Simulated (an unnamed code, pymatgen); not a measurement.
## An unknown phase: cell and symmetry from its lines

A single-phase powder gives the lines below with neutrons of λ = 1.5402 Å. It contains Pd, Sc and N.

The pattern is calculated, not measured: kinematic powder neutron diffraction, constant wavelength, bound coherent scattering lengths of natural elements, Lorentz factor 1/(sin² θ cos θ), nuclear scattering alone (pymatgen; isotropic B of 0.89 Å² (Pd), 1.29 Å² (Sc) and 1.64 Å² (N)). Listed are lines of intensity 0.1 or more between 10° and 90°, the first 20.

```
2θ (°)      I
18.434    2.0
30.018    4.6
32.213   44.4
35.456    9.7
37.367   23.8
44.607  100.0
48.652   14.2
50.146    0.5
57.438   13.1
59.556    7.4
62.388   15.0
65.659    0.3
66.166   44.5
67.401   38.6
70.551    0.2
71.968   16.2
75.034   13.1
75.513    3.2
78.531    4.6
79.686    6.0
```

Find the lattice, the cell and the symmetry.

The lines index on hexagonal axes, where 1/d² = 4(h² + hk + k²)/(3a²) + l²/c². Least squares over the listed lines gives 4/(3a²) = 0.043259 and 1/c² = 0.113084 Å⁻².

```
2θ (°)  1/d² obs  hkl  1/d² calc
18.434   0.04326  100    0.04326
30.018   0.11309  001    0.11308
32.213   0.12978  110    0.12978
35.456   0.15634  101    0.15634
37.367   0.17303  200    0.17304
44.607   0.24286  111    0.24286
48.652   0.28612  201    0.28612
50.146   0.30281  210    0.30281
57.438   0.38933  300    0.38933
59.556   0.41590  211    0.41590
62.388   0.45234  002    0.45234
65.659   0.49560  102    0.49560
66.166   0.50241  301    0.50241
67.401   0.51911  220    0.51911
70.551   0.56237  310    0.56237
71.968   0.58212  112    0.58211
75.034   0.62537  202    0.62537
75.513   0.63218  221    0.63219
78.531   0.67545  311    0.67545
79.686   0.69214  400    0.69214
```

Cell: a = 5.5518 Å, c = 2.9737 Å; volume 79.4 Å³.

In the true structure no condition holds for general hkl: the lattice is primitive. The space group sets no further condition on zones or rows. Absences alone leave P3, P-3, P312, P321, P3m1, P31m, P-31m, P-3m1, P6, P-6, P6/m, P622, P6mm, P-6m2, P-62m and P6/mmm; intensities must choose among them.

The lines alone don't give the cell's content. In the model, 1 formula unit of ScPd3N2 fills the cell, 13.2 Å³ a site, density 8.21 g/cm³.

The pattern was computed from this structure, ScPd₃N₂, P6/mmm (no. 191):

| site | atom | x | y | z |
| --- | --- | --- | --- | --- |
| 3g | Pd | 0 | 1/2 | 1/2 |
| 1a | Sc | 0 | 0 | 0 |
| 2c | N | 2/3 | 1/3 | 0 |

A made-up structure: cell and coordinates come from a r2SCAN relaxation of a made-up starting structure.

Run times and hardware (ScPd3N2), all on 4 threads of Arm Neoverse V2, shared host:

| program | run | level | atoms | k-mesh | cutoff | wall time |
| --- | --- | --- | --- | --- | --- | --- |
| pymatgen | neutron powder pattern | – | – | – | – | 1.2 s |
| unnamed code | cell relaxation | r2SCAN | 6 | 6×6×8 | 500 eV | 24 s |

[Logs are printed without paths, hosts, clocks, repeated set-up lines and the standing remarks that a program may print on its own settings, such as how far it seeks lower states.]

[A formula made up here can match a known compound.]
